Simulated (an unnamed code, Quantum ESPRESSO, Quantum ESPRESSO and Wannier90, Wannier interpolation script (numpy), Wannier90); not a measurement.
# 1T WTe2 monolayer: intrinsic spin Hall effect

Wanted: a Wannier model of 1T WTe2 monolayer with spin–orbit coupling and its spin Hall conductivity.

Calculated with Quantum ESPRESSO and Wannier90; PBE, plane waves, spinors with spin–orbit coupling; Wannier interpolation.

## 1. Starting point

The cell holds 3 atoms: 1 W and 2 Te. Cell: a = 4.116 Å, b = 4.116 Å, c = 16.460 Å, α = 90.0°, β = 90.0°, γ = 120.0°. own sheet built from covalent radii, 13 A of vacuum; start for a relaxation. Vacuum lies along c.

As a file:

```cif
data_structure
_symmetry_space_group_name_H-M 'P 1'
_symmetry_Int_Tables_number 1
_cell_length_a 4.1160
_cell_length_b 4.1160
_cell_length_c 16.4600
_cell_angle_alpha 90.000
_cell_angle_beta 90.000
_cell_angle_gamma 120.000
_cell_volume 241.50
loop_
_atom_site_label
_atom_site_type_symbol
_atom_site_fract_x
_atom_site_fract_y
_atom_site_fract_z
_atom_site_occupancy
W1 W 0.00000 0.00000 0.50000 1
Te2 Te 0.33333 0.66667 0.60517 1
Te3 Te 0.66667 0.33333 0.39483 1
```

 

## 2. Coarse relaxation

The built sheet is only a guess, so atoms and in-plane cell are relaxed first, cheaply: no spin–orbit coupling and a coarse mesh. The height of the cell is held.

input.yaml reads:

```yaml
crystal:
  lattice:
    - [4.116, 0.0, 0.0]
    - [-2.058, 3.564561, 0.0]
    - [0.0, 0.0, 16.46]
  atoms:
    - { symbol: W, position: [0.0, 0.0, 0.5] }
    - { symbol: Te, position: [0.33333333, 0.66666667, 0.60516556] }
    - { symbol: Te, position: [0.66666667, 0.33333333, 0.39483444] }
kpoints:
  mp_grid: { grid: [5, 5, 1] }
scf:
  occupations: { method: fermi_dirac, width: 0.05 }
  max_iter: 100
hamiltonian:
  xc: pbe
relax:
  adjacent_minimum: "off"
  f_tol: 0.05
  max_steps: 40
  cell: { fix: [c, alpha, beta] }
```

On the command line:

```
$ dft run input.yaml --threads 4 --pin off --max-ram 10240MiB --backend cpu --events-out ev --progress --plain --runs-dir out
```

Numbers of over 12 decimals in the logs are rounded to 6 here.

The program printed:

```text
Engine: dft, aarch64-unknown-linux-gnu
Pseudopotentials: kind: paw
Pseudopotential: W, paw, valence charge 14, recommended cutoff 420 eV (normal), W.paw
Pseudopotential: Te, paw, valence charge 16, recommended cutoff 420 eV (normal), Te.paw
Functional definition: PBE
  parameter kappa = 0.804
  parameter beta = 0.066725
  exchange = pbe_x(kappa = kappa, mu = beta*pi^2/3)
[...]
F+E_penalty+E_count = -24344.37870706 eV   max|allowed force component| = 9.502e-4 eV/Å   (the final SCF, on the basis selected at the relaxed cell)
  cell:  # Å, volume = 178.6023 Å³
    - [3.539674, 0, 0]
    - [-1.769837, 3.065447, 0]
    - [0, 0, 16.46]
  atoms:
    - { symbol: W, position: [0, 0, 0.5] }
    - { symbol: Te, position: [0.333333, 0.666667, 0.611681] }
    - { symbol: Te, position: [0.666667, 0.333333, 0.388319] }
[key lines of the parts left out:]
SCF converged after 7 iterations
Free energy (F): -24344.378707 eV
Fermi energy:    3.223880 eV
P = ⅓ Tr σ = -0.0073 GPa (-0.073 kbar)
```

The job ended after 3.9 s (4 threads of Arm Neoverse V2, shared host; peak memory 0.52 GiB).

The steps of the relaxation:

```csv
step,energy less that of the first step (eV),largest force component (eV/Å),pressure (GPa),volume (Å³)
1,0.0000,1.5098,-4.77,241.50
2,-0.5858,0.7453,-0.67,225.30
3,-1.0090,0.3390,-0.77,202.63
4,-1.2017,0.0154,-0.23,181.70
5,-1.2052,0.0035,0.13,177.22
6,-1.2059,0.0001,0.00,178.60
7*,-1.2033,0.0009,-0.01,178.60
```

Relaxation steps marked * repeat the geometry before them on a plane-wave basis chosen anew for their cell, so energy and pressure can jump there.

The run keeps the 12 symmetry operations that it works with, so distortions that break them were not tested.

```csv
cell as run,before,after,change
a (Å),4.116,3.540,-14.0 %
b (Å),4.116,3.540,-14.0 %
```

The atoms that moved most (Å, along periodic axes as changes of fractional coordinates times the final cell, across vacuum about the mean position):

| atom | dx | dy | dz | length |
| --- | --- | --- | --- | --- |
| Te2 | 0.000 | 0.000 | 0.107 | 0.107 |
| Te3 | 0.000 | 0.000 | -0.107 | 0.107 |

Final coordinates:

```xyz
3
Lattice="3.5397 0.0000 0.0000 -1.7698 3.0654 0.0000 0.0000 0.0000 16.4600" Properties=species:S:1:pos:R:3
W     0.0000    0.0000    8.2300
Te    0.0000    2.0436   10.0683
Te    1.7698    1.0218    6.3917
```

## 3. Relaxation

A finer mesh and a tighter force limit finish the relaxation; a new start also renews the basis for the changed cell.

input.yaml reads:

```yaml
crystal:
  lattice:
    - [3.5396738197, 0.0, 0.0]
    - [-1.7698369098, 3.065447449, 0.0]
    - [0.0, 0.0, 16.46]
  atoms:
    - { symbol: W, position: [0.0, 0.0, 0.5] }
    - { symbol: Te, position: [0.3333333333, 0.6666666667, 0.6116809802] }
    - { symbol: Te, position: [0.6666666667, 0.3333333333, 0.3883190198] }
kpoints:
  mp_grid: { grid: [8, 8, 1] }
scf:
  occupations: { method: fermi_dirac, width: 0.05 }
  max_iter: 100
hamiltonian:
  xc: pbe
relax:
  adjacent_minimum: "off"
  f_tol: 0.01
  max_steps: 60
  cell: { fix: [c, alpha, beta] }
```

The program printed:

```text
[...]
Crystal: 3 atoms, lattice volume = 178.602 Å³
Basis set: ecut = 420 eV, 3457 PW (Γ), exchange–correlation on 48×48×240 points (8 copies of the dense FFT grid, shifted against one another)
Bands: 28, of which v1, the nominal top of the filled ones, is band 23 counted from 1 (22 counted from 0)
Symmetry: 12 space group operations
[...]
k-points: 10 of 64
[...]
0.000000      -0.000000      -0.008854
  P = ⅓ Tr σ = -0.0026 GPa (-0.026 kbar)
--- Relaxed structure (4 steps of the walk, 3 accepted, 1 SCFs on fresh bases) ---
[...]
cell:  # Å, volume = 176.0144 Å³
    - [3.513936, -2.8657616636477587e-11, 0]
    - [-1.756968, 3.043158, 0]
    - [0, 0, 16.46]
  atoms:
    - { symbol: W, position: [0, 0, 0.500000] }
    - { symbol: Te, position: [0.333333, 0.666667, 0.613064] }
    - { symbol: Te, position: [0.666667, 0.333333, 0.386936] }
[key lines of the parts left out:]
SCF converged after 4 iterations
Free energy (F): -24344.361424 eV
Fermi energy:    3.474914 eV
```

Elapsed: 3 s, on 4 threads; peak memory 0.48 GiB; 10 s of CPU time.

Relaxation path:

```csv
step,energy less that of the first step (eV),largest force component (eV/Å),pressure (GPa),volume (Å³)
1,0.0000,0.1025,0.05,178.60
2,0.0006,0.2163,-0.48,175.95
3,-0.0031,0.0040,-0.05,176.81
4,-0.0034,0.0026,0.00,176.01
5*,-0.0031,0.0026,0.00,176.01
```

Relaxation steps marked * repeat the geometry before them on a plane-wave basis chosen anew for their cell, so energy and pressure can jump there. Relaxation step 2 was tried and not accepted.

Forces are held to the 12 operations that the run works with; a distortion that breaks them can't arise in this run.

```csv
cell as run,before,after,change
a (Å),3.540,3.514,-0.7 %
b (Å),3.540,3.514,-0.7 %
```

The atoms that moved most (Å, along periodic axes as changes of fractional coordinates times the final cell, across vacuum about the mean position):

```csv
atom,dx,dy,dz,length
Te3,0.000,0.000,-0.023,0.023
Te2,0.000,0.000,0.023,0.023
```

Final coordinates:

```cif
data_structure
_symmetry_space_group_name_H-M 'P 1'
_symmetry_Int_Tables_number 1
_cell_length_a 3.5139
_cell_length_b 3.5139
_cell_length_c 16.4600
_cell_angle_alpha 90.000
_cell_angle_beta 90.000
_cell_angle_gamma 120.000
_cell_volume 176.01
loop_
_atom_site_label
_atom_site_type_symbol
_atom_site_fract_x
_atom_site_fract_y
_atom_site_fract_z
_atom_site_occupancy
W1 W 0.00000 0.00000 0.50000 1
Te2 Te 0.33333 0.66667 0.61306 1
Te3 Te 0.66667 0.33333 0.38694 1
```

The relaxations use PAW potentials, the runs below norm-conserving ones.

## 4. The state with spin–orbit coupling

A spin Hall current needs spin–orbit coupling here, so the states are spinors from the start. The run fixes the density and the energy scale for the windows of the Wannier step.

scf.in reads:

```
&control
  calculation = 'scf', prefix = 'w', outdir = './tmp', pseudo_dir = './pseudo'
/
&system
  ibrav = 0, nat = 3, ntyp = 2
  ecutwfc = 68
  occupations = 'smearing', smearing = 'fd', degauss = 0.003675
  nbnd = 59
  noncolin = .true., lspinorb = .true.
/
&electrons
  conv_thr = 1e-09, mixing_beta = 0.4, mixing_mode = 'plain', electron_maxstep = 100
/
CELL_PARAMETERS angstrom
 3.51393586 -0.00000000 0.00000000
 -1.75696793 3.04315772 -0.00000000
 0.00000000 -0.00000000 16.46000000
ATOMIC_SPECIES
 W 1.0 W.upf
 Te 1.0 Te.upf
ATOMIC_POSITIONS crystal
 W -0.00000000 -0.00000000 0.50000000
 Te 0.33333333 0.66666667 0.61306432
 Te 0.66666667 0.33333333 0.38693568
K_POINTS automatic
 7 7 1 0 0 0
```

On the command line:

```
$ OMP_NUM_THREADS=1 mpirun -n 4 pw.x -nk 4 -in scf.in > scf.out
```

The program printed:

```text
[excerpt: banner, timings and solver notes left out]
Program PWSCF v.7.5 starts
     bravais-lattice index     =            0
     lattice parameter (alat)  =       6.6404  a.u.
     unit-cell volume          =    1187.8038 (a.u.)^3
     number of atoms/cell      =            3
     number of atomic types    =            2
     number of electrons       =        46.00
     number of Kohn-Sham states=           59
     kinetic-energy cutoff     =      68.0000  Ry
     charge density cutoff     =     272.0000  Ry
     scf convergence threshold =      1.0E-09
     mixing beta               =       0.4000
     number of iterations used =            8  plain     mixing
     Exchange-correlation= PBE
                           (   1   4   3   4   0   0   0)
     Non magnetic calculation with spin-orbit
     celldm(1)=   6.640376  celldm(2)=   0.000000  celldm(3)=   0.000000
     celldm(4)=   0.000000  celldm(5)=   0.000000  celldm(6)=   0.000000
     crystal axes: (cart. coord. in units of alat)
               a(1) = (   1.000000  -0.000000   0.000000 )
               a(2) = (  -0.500000   0.866025  -0.000000 )
               a(3) = (   0.000000  -0.000000   4.684206 )
     reciprocal axes: (cart. coord. in units 2 pi/alat)
               b(1) = (  1.000000  0.577350  0.000000 )
               b(2) = (  0.000000  1.154701  0.000000 )
               b(3) = (  0.000000  0.000000  0.213483 )
     PseudoPot. # 1 for W  read from file:
     ./pseudo/W.upf
     Pseudo is Norm-conserving + core correction, Zval = 14.0
     Generated using ONCVPSP code by D. R. Hamann
     PseudoPot. # 2 for Te read from file:
     ./pseudo/Te.upf
     Pseudo is Norm-conserving + core correction, Zval = 16.0
     Generated using ONCVPSP code by D. R. Hamann
     atomic species   valence    mass     pseudopotential
     W                14.00     1.00000     W ( 1.00)
     Te               16.00     1.00000     Te( 1.00)
     12 Sym. Ops., with inversion, found
   Cartesian axes
     site n.     atom                  positions (alat units)
         1        W      tau(   1) = (   0.0000000   0.0000000   2.3421031  )
         2        Te     tau(   2) = (  -0.0000000   0.5773503   2.8717197  )
         3        Te     tau(   3) = (   0.5000000   0.2886751   1.8124865  )
     number of k points=     8  Fermi-Dirac smearing, width (Ry)=  0.0037
                       cart. coord. in units 2pi/alat
        k(    1) = (   0.0000000   0.0000000   0.0000000), wk =   0.0204082
[... cut ...]
    -1.9662  -1.9662  -1.4526  -1.4526  -0.5697  -0.5697   0.0674   0.0674
     0.5339   0.5339   1.1210   1.1210   3.0277   3.0277   3.8985   3.8985
     4.9248   4.9248   5.3230   5.3230   6.7841   6.7841   7.9678   7.9678
     8.7524   8.7524   9.3531
          k = 0.1429 0.5774 0.0000 ( 11272 PWs)   bands (ev):
   -70.8274 -70.8274 -42.2633 -42.2633 -34.6170 -34.6170 -34.6098 -34.6098
   -34.5823 -34.5823 -34.5735 -34.5735 -33.1743 -33.1743 -33.1545 -33.1545
   -33.1437 -33.1437 -33.1264 -33.1264 -33.1152 -33.1152 -33.1010 -33.1010
   -32.5275 -32.5275 -32.4156 -32.4156  -7.8461  -7.8461  -7.5210  -7.5210
    -2.9679  -2.9679  -1.7513  -1.7513  -0.4193  -0.4193   0.0325   0.0325
     0.3772   0.3772   0.9120   0.9120   2.8506   2.8506   4.5056   4.5056
     4.9056   4.9056   5.7106   5.7106   6.1247   6.1247   7.9220   7.9220
     8.2832   8.2832   9.9664
          k = 0.2857 0.4949 0.0000 ( 11233 PWs)   bands (ev):
   -70.8272 -70.8272 -42.2642 -42.2642 -34.6172 -34.6172 -34.6090 -34.6090
   -34.5802 -34.5802 -34.5757 -34.5757 -33.1752 -33.1752 -33.1541 -33.1541
   -33.1397 -33.1397 -33.1277 -33.1277 -33.1174 -33.1174 -33.1011 -33.1011
   -32.5225 -32.5225 -32.4229 -32.4229  -7.6315  -7.6315  -7.5688  -7.5688
    -2.3004  -2.3004  -1.6083  -1.6083  -1.0112  -1.0112  -0.3542  -0.3542
     0.1596   0.1596   0.3577   0.3577   3.5300   3.5300   3.8077   3.8077
     4.7033   4.7033   5.4449   5.4449   6.8687   6.8687   7.2771   7.2771
     9.0455   9.0455   9.6185
     the Fermi energy is     3.6601 ev
!    total energy              =    -571.20787177 Ry
     estimated scf accuracy    <          2.7E-10 Ry
     smearing contrib. (-TS)   =      -0.00050910 Ry
     internal energy E=F+TS    =    -571.20736267 Ry
     The total energy is F=E-TS. E is the sum of the following terms:
     one-electron contribution =   -1742.13945412 Ry
     hartree contribution      =     873.65067195 Ry
     xc contribution           =    -131.70966252 Ry
     ewald contribution        =     428.99108201 Ry
     convergence has been achieved in  10 iterations
     XML data file, charge density, pseudopotentials, collected wavefunctions
     Called by init_run:
     Called by electrons:
     Called by c_bands:
     Called by *egterg:
     Called by h_psi:
     General routines
     Parallel routines
=------------------------------------------------------------------------------=
   JOB DONE.
=------------------------------------------------------------------------------=
=------------------------------------------------------------------------------=
   JOB DONE.
=------------------------------------------------------------------------------=
```

Read from the output:

| Property | Result |
| --- | --- |
| Fermi energy | 3.660 eV |

The run, held to time reversal, converged; its Fermi energy lies at 3.66 eV on this program's zero.

## 5. Reference path

A path that lies mostly off the mesh serves as the test of the interpolation.

bands.in reads:

```
&control
  calculation = 'bands', prefix = 'w', outdir = './tmp', pseudo_dir = './pseudo', verbosity = 'low'
/
&system
  ibrav = 0, nat = 3, ntyp = 2
  ecutwfc = 68
  occupations = 'smearing', smearing = 'fd', degauss = 0.003675
  nbnd = 59
  noncolin = .true., lspinorb = .true.
/
&electrons
  conv_thr = 1e-09, mixing_beta = 0.4, mixing_mode = 'plain', electron_maxstep = 100, diago_full_acc = .true.
/
CELL_PARAMETERS angstrom
 3.51393586 -0.00000000 0.00000000
 -1.75696793 3.04315772 -0.00000000
 0.00000000 -0.00000000 16.46000000
ATOMIC_SPECIES
 W 1.0 W.upf
 Te 1.0 Te.upf
ATOMIC_POSITIONS crystal
 W -0.00000000 -0.00000000 0.50000000
 Te 0.33333333 0.66666667 0.61306432
 Te 0.66666667 0.33333333 0.38693568
K_POINTS crystal_b
4
 0.00000000 0.00000000 0.00000000 10
 0.50000000 0.00000000 0.00000000 10
 0.33333333 0.33333333 -0.00000000 10
 0.00000000 0.00000000 0.00000000 10
```

On the command line:

```
$ OMP_NUM_THREADS=1 mpirun -n 4 pw.x -nk 4 -in bands.in > bands.out
```

The program printed:

```text
[excerpt: banner, timings and solver notes left out]
[banner, memory and clock lines left out]
     bravais-lattice index     =            0
     lattice parameter (alat)  =       6.6404  a.u.
     unit-cell volume          =    1187.8038 (a.u.)^3
     number of atoms/cell      =            3
     number of atomic types    =            2
     number of electrons       =        46.00
     number of Kohn-Sham states=           59
     kinetic-energy cutoff     =      68.0000  Ry
     charge density cutoff     =     272.0000  Ry
     Exchange-correlation= PBE
[...]
-34.5742 -34.5742 -34.5736 -34.5736 -33.1704 -33.1704 -33.1642 -33.1642
   -33.1516 -33.1516 -33.1251 -33.1251 -33.1090 -33.1090 -33.1075 -33.1075
   -32.4549 -32.4549 -32.4170 -32.4170 -10.1123 -10.1123  -9.1045  -9.1045
    -2.7419  -2.7419   0.4927   0.4927   0.8936   0.8936   0.8941   0.8941
     2.2002   2.2002   2.9754   2.9754   2.9790   2.9790   4.3170   4.3170
     5.1407   5.1407   6.7248   6.7248   6.9035   6.9035   7.3130   7.3130
     7.4953   7.4953   8.2905
     XML data file, pseudopotentials, collected wavefunctions
```

## 6. Non-self-consistent run

This interface needs every point of a uniform mesh, without symmetry, and many empty states for the outer window.

nscf.in reads:

```
&control
  calculation = 'nscf', prefix = 'w', outdir = './tmp', pseudo_dir = './pseudo', verbosity = 'low'
/
&system
  ibrav = 0, nat = 3, ntyp = 2
  ecutwfc = 68
  occupations = 'smearing', smearing = 'fd', degauss = 0.003675
  nbnd = 122
  noncolin = .true., lspinorb = .true.
  nosym = .true., noinv = .true.
/
&electrons
  conv_thr = 1e-09, mixing_beta = 0.4, mixing_mode = 'plain', electron_maxstep = 100, diago_full_acc = .true.
/
CELL_PARAMETERS angstrom
 3.51393586 -0.00000000 0.00000000
 -1.75696793 3.04315772 -0.00000000
 0.00000000 -0.00000000 16.46000000
ATOMIC_SPECIES
 W 1.0 W.upf
 Te 1.0 Te.upf
ATOMIC_POSITIONS crystal
 W -0.00000000 -0.00000000 0.50000000
 Te 0.33333333 0.66666667 0.61306432
 Te 0.66666667 0.33333333 0.38693568
K_POINTS crystal
25
 0.0000000000 0.0000000000 0.0000000000 0.04000000
 0.0000000000 0.2000000000 0.0000000000 0.04000000
 0.0000000000 0.4000000000 0.0000000000 0.04000000
 ... (the rest of the uniform mesh)
```

On the command line:

```
$ OMP_NUM_THREADS=1 mpirun -n 4 pw.x -nk 4 -in nscf.in > nscf.out
```

The program printed:

```text
[excerpt: banner, timings and solver notes left out]
[banner, memory and clock lines left out]
     bravais-lattice index     =            0
     lattice parameter (alat)  =       6.6404  a.u.
     unit-cell volume          =    1187.8038 (a.u.)^3
     number of atoms/cell      =            3
     number of atomic types    =            2
     number of electrons       =        46.00
     number of Kohn-Sham states=          122
     kinetic-energy cutoff     =      68.0000  Ry
     charge density cutoff     =     272.0000  Ry
[...]
16.6741  16.6741  16.7346  16.7346  17.5834  17.5834  17.6957  17.6957
    18.5214  18.5214  18.9395  18.9395  19.3096  19.3096  19.8808  19.8808
    20.0247  20.0247  20.1929  20.1929  20.4724  20.4724  20.8118  20.8118
    21.0005  21.0005  22.1679  22.1679  22.5745  22.5745  22.7225  22.7225
    23.2479  23.2479
     the Fermi energy is     3.4140 ev
     (compare with:     3.6601 eV, computed in scf)
     XML data file, pseudopotentials, collected wavefunctions
```

## 7. The interface to Wannier90

Overlaps between neighbouring points give spreads and the position operator; the spin matrices serve the spin current.

pw2wan.in reads:

```
&inputpp
  outdir = './tmp', prefix = 'w', seedname = 'w'
  write_mmn = .true., write_amn = .true., write_spn = .true., spn_formatted = .true.
/
```

On the command line:

```
$ OMP_NUM_THREADS=1 mpirun -n 4 pw2wannier90.x -in pw2wan.in > pw2wannier90.out
```

The program printed:

```text
[excerpt: banner, timings and solver notes left out]
[banner, memory and clock lines left out]
     Reading nscf_save data
     ./tmp/w.save/
     IMPORTANT: XC functional enforced from input :
     Exchange-correlation= PBE
                           (   1   4   3   4   0   0   0)
     Any further DFT definition will be discarded
     Please, verify this is what you really want
     Reading collected, re-writing distributed wavefunctions
      Spin CASE ( non-collinear )
  Wannier mode is: standalone
  -----------------
  *** Reading nnkp
  -----------------
[...]
0.000000    0.000000    2.342103  2  1  1    1.000000
[... cut ...]
  *** Compute  A projections
  Number of local k points =       25
  AMN calculated
  ---------------
  *** Compute  M
  ---------------
  Number of local k points =       25
  MMN calculated
  ------------------
  *** Compute  Spin
  ------------------
  Number of local k points =       25
  SPIN calculated
  *** Orbital terms are not computed
  *** SHC terms are not computed
  ----------------
  *** Write bands
  ----------------
  *** Plot info is not printed
  *** Parity info is not printed
  ------------
  *** Stop pp
  ------------
     Internal routines:
     Internal routines:
```

[end of part 1 of 3]

[Logs and program files are shortened in this print: banners, set-up blocks, solver, clock and traceback lines can be left out without a mark of their own.]

[Logs are printed without paths, hosts, clocks, repeated set-up lines and the standing remarks that a program may print on its own settings, such as how far it seeks lower states.]

[Hosts, paths, dates, database ids (printed as entryN), source tags and the programs' standing remarks are cut or masked in the printed files.]

[Where a cell is said to come from a database of computed structures, the database is the Materials Project.]

[Lattice constants of own cells that a recipe calls measured were typed without a cited source.]
